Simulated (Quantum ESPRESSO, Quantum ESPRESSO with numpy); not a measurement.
# GeCl2 (invented, CdI2 type): polar coupling, polarons and model mobilities

Wanted: Fröhlich constants, polaron energies and a first estimate of mobilities in GeCl2 (invented, CdI2 type). The cell was relaxed beforehand at this level; its volume lies 15.0 % over that of the starting entry.

Method: DFT PBEsol, scalar-relativistic, plane waves, GBRV ultrasoft pseudopotentials, in Quantum ESPRESSO 7.5.

### Step 1. Set-up

It takes space group P-3m1 (No. 164, trigonal). The conventional cell has a = 3.851 Å, b = 3.851 Å, c = 6.237 Å, α = 90.00°, β = 90.00°, γ = 120.00°. Nearest to Ge lie 6 Cl at 2.66 Å. Nearest to Cl lie 3 Ge at 2.66 Å. Farther neighbours and most contacts between anions are not listed.

### Step 2. Ground state

The self-consistent density of the unstrained cell, on which its band runs build.

scf.in reads:

```
&CONTROL
  calculation = 'scf'
  prefix      = 'x'
  outdir      = './tmp'
  pseudo_dir  = './pseudo'
  tprnfor     = .true.
  tstress     = .true.
/
&SYSTEM
  ibrav       = 0
  nat         = 3
  ntyp        = 2
  ecutwfc     = 45.0
  ecutrho     = 270.0
  occupations = 'fixed'
  nbnd        = 16
/
&ELECTRONS
  conv_thr         = 1.0d-12
  mixing_beta      = 0.7
  electron_maxstep = 100
/
ATOMIC_SPECIES
 Ge     72.6300  Ge.upf
 Cl     35.4500  Cl.upf
CELL_PARAMETERS angstrom
     3.851353676    0.000000000    0.000000000
    -1.925676838    3.335370122    0.000000000
     0.000000000    0.000000000    6.236632778
ATOMIC_POSITIONS crystal
 Ge     0.000000000   0.000000000   0.000000000
 Cl     0.333333333   0.666666667   0.235286238
 Cl     0.666666667   0.333333333   0.764713762
K_POINTS automatic
 9 9 4 0 0 0
```

On the command line:

```console
$ OMP_NUM_THREADS=1 mpirun -n 4 pw.x -nk 4 -in scf.in > scf.out
```

Log:

```text
Program PWSCF v.7.5

     This program is part of the open-source Quantum ESPRESSO suite
     for quantum simulation of materials; please cite
         "P. Giannozzi et al., J. Phys.:Condens. Matter 21 395502 (2009);
         "P. Giannozzi et al., J. Phys.:Condens. Matter 29 465901 (2017);
         "P. Giannozzi et al., J. Chem. Phys. 152 154105 (2020);
     in publications or presentations arising from this work. More details at

     Message from routine setup:
[...]
Computing stress (Cartesian axis) and pressure

     negative rho (up, down):  2.997E-02 0.000E+00
          total   stress  (Ry/bohr**3)                   (kbar)     P=       -0.41
  -0.00000298  -0.00000000   0.00000000           -0.44       -0.00        0.00
  -0.00000000  -0.00000298   0.00000000           -0.00       -0.44        0.00
   0.00000000   0.00000000  -0.00000247            0.00        0.00       -0.36

     Writing all to output data dir ./tmp/x.save/ :
     XML data file, charge density, pseudopotentials, collected wavefunctions

   JOB DONE.
[key lines of the parts left out:]
!    total energy              =    -279.76359986 Ry
convergence has been achieved in  12 iterations
```

The job ended after 10 s (4 MPI ranks of Arm Neoverse V2, shared host; peak memory 0.1 GiB; 41 s of CPU time).

This step gave:

```
free energy                  : -3806.3777 eV
energy per atom              : -1268.7926 eV
volume per atom              : 26.70 Å³
pressure                     : -0.04133 GPa
gap on the ground-state mesh : 2.342 eV
```

At this level the gap is 2.34 eV on the k-mesh of the self-consistent run, which can miss the band edges.

### Step 3. Curvature at the band edges

The curvature is taken from levels at small steps around each extremum, in 13 directions and at two step lengths.

bands.in reads:

```
&CONTROL
  verbosity = 'high'
  calculation = 'bands'
  prefix      = 'x'
  outdir      = './tmp'
  pseudo_dir  = './pseudo'
/
&SYSTEM
  nbnd = 23
  ibrav       = 0
  nat         = 3
  ntyp        = 2
  ecutwfc     = 45.0
  ecutrho     = 270.0
  occupations = 'fixed'
/
&ELECTRONS
  diago_full_acc = .true.
  diago_thr_init = 1.0d-9
  conv_thr         = 1.0d-12
  mixing_beta      = 0.7
  electron_maxstep = 100
/
ATOMIC_SPECIES
 Ge     72.6300  Ge.upf
 Cl     35.4500  Cl.upf
CELL_PARAMETERS angstrom
     3.851353676    0.000000000    0.000000000
    -1.925676838    3.335370122    0.000000000
     0.000000000    0.000000000    6.236632778
ATOMIC_POSITIONS crystal
 Ge     0.000000000   0.000000000   0.000000000
 Cl     0.333333333   0.666666667   0.235286238
 Cl     0.666666667   0.333333333   0.764713762
K_POINTS crystal
 159
   0.000000000  0.000000000 -0.500000000 1
   0.024518479 -0.012259240 -0.500000000 1
   0.000000000  0.021233626 -0.500000000 1
   0.000000000  0.000000000 -0.460296363 1
   0.017337183  0.006345849 -0.500000000 1
   0.017337183 -0.023683032 -0.500000000 1
   0.017337183 -0.008668591 -0.471925289 1
   0.017337183 -0.008668591 -0.528074711 1
      [... 151 more points cut here ...]
```

On the command line:

```console
$ OMP_NUM_THREADS=1 mpirun -n 4 pw.x -nk 4 -in bands.in > bands.out
```

Log:

```text
[banner, memory and clock lines left out]
Program PWSCF v.7.5

     Atomic positions and unit cell read from directory:
     ./tmp/x.save/

     Message from routine setup:
     using ibrav=0 with symmetry is DISCOURAGED, use correct ibrav instead

     G-vector sticks info

     bravais-lattice index     =            0
     lattice parameter (alat)  =       7.2780  a.u.
     unit-cell volume          =     540.6351 (a.u.)^3
     number of atoms/cell      =            3
     number of atomic types    =            2
     number of electrons       =        28.00
[...]
k = 0.0000 0.0245-0.3088 (  2786 PWs)   bands (ev):

[...]
6.7181  11.3239  11.5812  12.0081  12.0324  13.5209  14.3970

          k = 0.0000 0.0000-0.2843 (  2786 PWs)   bands (ev):

[...]
6.7134  11.2975  11.6150  12.0270  12.0270  13.5282  14.3977

     [... levels at further points cut ...]
          k = 0.1909 0.2532-0.0283 (  2749 PWs)   bands (ev):

   -21.0928 -21.0878 -21.0850 -21.0826 -21.0793 -11.8242 -11.2575  -4.1812
    -0.7439  -0.5522   0.3884   0.6511   1.1067   2.6592   6.4671   6.8055
     7.4230  10.4303  10.9592  11.8776  13.4001  14.1541  14.6245

     XML data file, pseudopotentials, collected wavefunctions
```

It took 24 s on 4 MPI ranks; peak memory 0.09 GiB; 94 s of CPU time.

This step gave:

```
gap                             : 2.342 eV
least direct gap at the extrema : 2.724 eV
```

Principal masses from central differences at 0.008 and 0.03 1/Å; none where several bands meet, where no mass tensor could be fitted or where the gap at the point is too small for a parabola; 0.04 and 0.08 1/Å away from Γ, extrapolated to zero step, since the plane-wave count jumps with k; further search points (duplicates, points on the flank of a listed extremum, points without a mass tensor) are left out. Band extrema:

```csv
band,point,k1,k2,k3,valleys in the zone,degeneracy,E - E_VBM (eV),direct gap there (eV),m1 (m_e),m2 (m_e),m3 (m_e),DOS mass of one valley (m_e),conductivity mass (m_e),non-parabolicity (1/eV)
conduction,A,0,0,0.5,1,1,2.342,2.724,0.345,0.345,2.62,0.678,0.486,-
valence,H,0.3333,0.3333,0.5,2,1,0,4.261,1.22,1.22,1.63,1.34,1.33,-
```

The refined gap is 2.342 eV, within a few meV of the value on the ground-state mesh.

### Step 4. Deformation potentials

Levels of different cells share no zero. Differences between bands need none; single edges are taken against the potential at the nuclei and a deep semicore band.

This step: DFT PBEsol, scalar-relativistic, plane waves, GBRV ultrasoft pseudopotentials (Quantum ESPRESSO with numpy post-processing).

Numbers from this step:

| Quantity | Value |
| --- | --- |
| modulus for uniform scaling (Voigt) | 13.2 GPa |
| conduction volume potential | -1.62 eV, from the deepest semicore band |
| valence volume potential | 0.24 eV, from the deepest semicore band |
| longitudinal constants | 41.7, 41.7, 4.4 GPa, along x, y and z of the run's Cartesian frame, ions relaxed |
| effective acoustic potentials | 1.95, 1.07 eV, electrons and holes, as the scattering model takes them: the volume part, with a shear part where a uniaxial potential or b and d were obtained; below cubic symmetry the r.m.s. over the strain directions that were run, each counted once |
| bulk modulus | 4.1 GPa |
| volume deformation potential of the gap | -1.86 eV, dE_gap/dlnV |
| pressure coefficient of the gap | -261.6 meV/GPa |

Central differences at +-0.01; hydro per unit volume strain; mean over a degenerate set; potential at the nuclei: smooth potential under a Gaussian of 0.2 Å, mean over atoms; neither reference gives absolute potentials. Deformation, by row:

```csv
strain,band,point,kx (Å⁻¹),ky (Å⁻¹),kz (Å⁻¹),"dE/d(strain), from the electrostatic potential at the nuclei (eV)",the same from the deepest semicore band (eV),lowest branch less the mean (eV),highest branch less the mean (eV)
hydro,conduction,A,0,0,-0.504,-2.678,-1.62,-,-
hydro,valence,H,0.544,-0.942,-0.504,-0.818,0.24,-,-
xx,conduction,A,0,0,-0.504,-4.176,-2.731,-,-
xx,valence,H,0.544,-0.942,-0.504,-0.464,0.98,-,-
zz,conduction,A,0,0,-0.504,0.252,0.402,-,-
zz,valence,H,0.544,-0.942,-0.504,-1.294,-1.144,-,-
```

One per cent more volume, by uniform scaling, moves the gap of 2.34 eV by -19 meV.

### Step 5. Zone-centre phonons and dielectric response

Polar scattering is set by the two dielectric constants and the longitudinal optical modes, which linear response at the zone centre gives.

This step: DFT PBEsol, scalar-relativistic, plane waves, GBRV ultrasoft pseudopotentials (Quantum ESPRESSO 7.5).

ph.in reads:

```
phonons
&INPUTPH
  prefix = 'x'
  outdir = './tmp'
  fildyn = 'g.dyn'
  tr2_ph = 1.0d-16
  epsil  = .true.
/
0.000000000 0.000000000 0.000000000
```

scf.in is that of step 2.

On the command line:

```console
$ OMP_NUM_THREADS=1 mpirun -n 4 ph.x -nk 4 -in ph.in > ph.out
```

Log:

```text
[banner, memory and clock lines left out]
Program PHONON v.7.5

     ./tmp/x.save/

     IMPORTANT: XC functional enforced from input :
     Exchange-correlation= PBESOL
                           (   1   4  10   8   0   0   0)
     Any further DFT definition will be discarded
     Please, verify this is what you really want

     G-vector sticks info

     negative rho (up, down):  2.997E-02 0.000E+00
     Reading collected, re-writing distributed wavefunctions in ./tmp/

     Number and degeneracy of irreps per q-point
[...]
freq (    8) =       5.927286 [THz] =     197.712964 [cm-1]
     freq (    9) =       7.115754 [THz] =     237.356012 [cm-1]
 **************************************************************************

     Mode symmetry, D_3d (-3m)  point group:

     freq (   1-   2) =        -23.9  [cm-1]   --> E_u  L_3'       I
     freq (   3-   3) =        -21.7  [cm-1]   --> A_2u L_2'       I
     freq (   4-   5) =         49.2  [cm-1]   --> E_u  L_3'       I
     freq (   6-   7) =        159.4  [cm-1]   --> E_g  L_3        R
     freq (   8-   8) =        197.7  [cm-1]   --> A_1g L_1        R
     freq (   9-   9) =        237.4  [cm-1]   --> A_2u L_2'       I
```

Wall time 4.6 min (4 MPI ranks); peak memory 0.15 GiB.

ε∞:

```
5.22 0.00 0.00
0.00 5.22 0.00
0.00 0.00 3.13
```

Born charge (rows field, columns displacement), before the sum rule (e), principal values of the symmetric part by kind of site:

```csv
atom,atoms with these values,low,middle,high,mean
Ge1,1,1.38,4.26,4.26,3.30
Cl2,2,-2.12,-2.12,-0.68,-1.64
```

In full for Cl2:

```
-2.12  0.00  0.00
 0.00 -2.12  0.00
 0.00  0.00 -0.68
```

Normalised displacements of the dynamical-matrix file; no sum rule. The modes at Γ (shares of kinetic energy by element, %) (negative means imaginary):

```csv
mode,frequency (cm⁻¹),symmetry,Ge %,Cl %
1,-23.9,E_u L_3' I,66,34
2,-23.9,E_u L_3' I,66,34
3,-21.7,A_2u L_2' I,51,49
4,49.2,E_u L_3' I,34,66
5,49.2,E_u L_3' I,34,66
6,159.4,E_g L_3 R,0,100
7,159.4,E_g L_3 R,0,100
8,197.7,A_1g L_1 R,0,100
9,237.4,A_2u L_2' I,49,51
```

Displacements in mode 1 (-23.9 cm⁻¹), the largest set to 1:
```
Ge1 0.00 1.00 0.00
Cl2 0.00 0.72 0.00
Cl3 0.00 0.72 0.00
```

Displacements in mode 8 (197.7 cm⁻¹), the largest set to 1:
```
Ge1  0.00  0.00  0.00
Cl2  0.00  0.00  1.00
Cl3  0.00  0.00 -1.00
```

The three lowest modes stand at up to 24 cm⁻¹ in size, where pure translations would give zero.

### Step 6. Modes, infrared intensities and the static constant

The dynamical matrix is diagonalised with the sum rule, and the modes' dipoles give the ionic part of the static constant.

dynmat.in reads:

```
&INPUT
  fildyn = 'g.dyn'
  asr    = 'simple'
  fileig = 'dynmat.eig'
  lperm  = .true.
/
```

On the command line:

```console
$ dynmat.x -in dynmat.in > dynmat.out
```

Log:

```text
[banner, memory and clock lines left out]
Program DYNMAT v.7.5

     Reading Dynamical Matrix from file g.dyn
     ...Force constants read
     ...epsilon and Z* read
     A direction for q was not specified:TO-LO splitting will be absent

     Polarizability (A^3 units)
     multiply by 0.459970 for Clausius-Mossotti correction
        26.880277   -0.000000    0.000000
         0.000000   26.880277    0.000000
         0.000000    0.000000   13.603569

     IR activities are in (D/A)^2/amu units

# mode   [cm-1]    [THz]      IR
    1     -0.00   -0.0000    0.0000
[...]
... with zone-center polar mode contributions
[...]
-0.000000  114.837018   -0.000000
         0.000000   -0.000000    3.702625

0     0.000000   0.000000   )
 (  0.000000   0.000000     0.000000   0.000000    -0.707107   0.000000   )
 ( -0.000000   0.000000    -0.000000   0.000000     0.707107   0.000000   )
     freq (    9) =       7.144179 [THz] =     238.304153 [cm-1]
 ( -0.000000   0.000000    -0.000000   0.000000    -0.568072   0.000000   )
 ( -0.000000   0.000000     0.000000   0.000000     0.581934   0.000000   )
 (  0.000000   0.000000     0.000000   0.000000     0.581934   0.000000   )
 **************************************************************************
```

Wall time 0.47 s (1 thread); peak memory 0.15 GiB.

Unit eigenvectors of the mass-weighted matrix after the sum rule; no LO-TO term. The modes at Γ (shares of kinetic energy by element, %):

```csv
mode,frequency (cm⁻¹),symmetry,Ge %,Cl %
1,0.0,E_u L_3' I,51,49
2,0.0,E_u L_3' I,51,49
3,0.0,A_2u L_2' I,51,49
4,53.2,E_u L_3' I,49,51
5,53.2,E_u L_3' I,49,51
6,159.4,E_g L_3 R,0,100
7,159.4,E_g L_3 R,0,100
8,197.6,A_1g L_1 R,0,100
9,238.3,A_2u L_2' I,49,51
```

Displacements in mode 5 (53.2 cm⁻¹), the largest set to 1:
```
Ge1  0.32  0.98  0.00
Cl2 -0.33 -1.00  0.00
Cl3 -0.33 -1.00  0.00
```

Displacements in mode 9 (238.3 cm⁻¹), the largest set to 1:
```
Ge1  0.00  0.00  0.98
Cl2  0.00  0.00 -1.00
Cl3  0.00  0.00 -1.00
```

Each mode apart, no LO-TO term. Lines of the infrared spectrum (strongest = 100):

```csv
position (cm⁻¹),lines merged,label,"IR intensity, relative"
53,2,E_u L_3' I,100
159,2,E_g L_3 R,0.0
198,1,A_1g L_1 R,0.0
238,1,A_2u L_2' I,5.2
```

ε₀ (ions relaxed, fixed cell):

```
114.8   0.0   0.0
  0.0 114.8   0.0
  0.0   0.0   3.7
```

The highest mode in this list at Γ, 238.3 cm⁻¹, has its largest share on Cl (51 % of the kinetic energy). The strongest infrared line lies at 53 cm⁻¹ (E_u L_3' I), followed by 238 (A_2u L_2' I).

[end of part 1 of 2]

[Launcher and loader lines and one remark on files are left out of these logs.]

[Logs are printed without paths, hosts, clocks, repeated set-up lines and the standing remarks that a program may print on its own settings, such as how far it seeks lower states.]

[Hosts, paths, dates, database ids (printed as entryN), source tags and the programs' standing remarks are cut or masked in the printed files.]
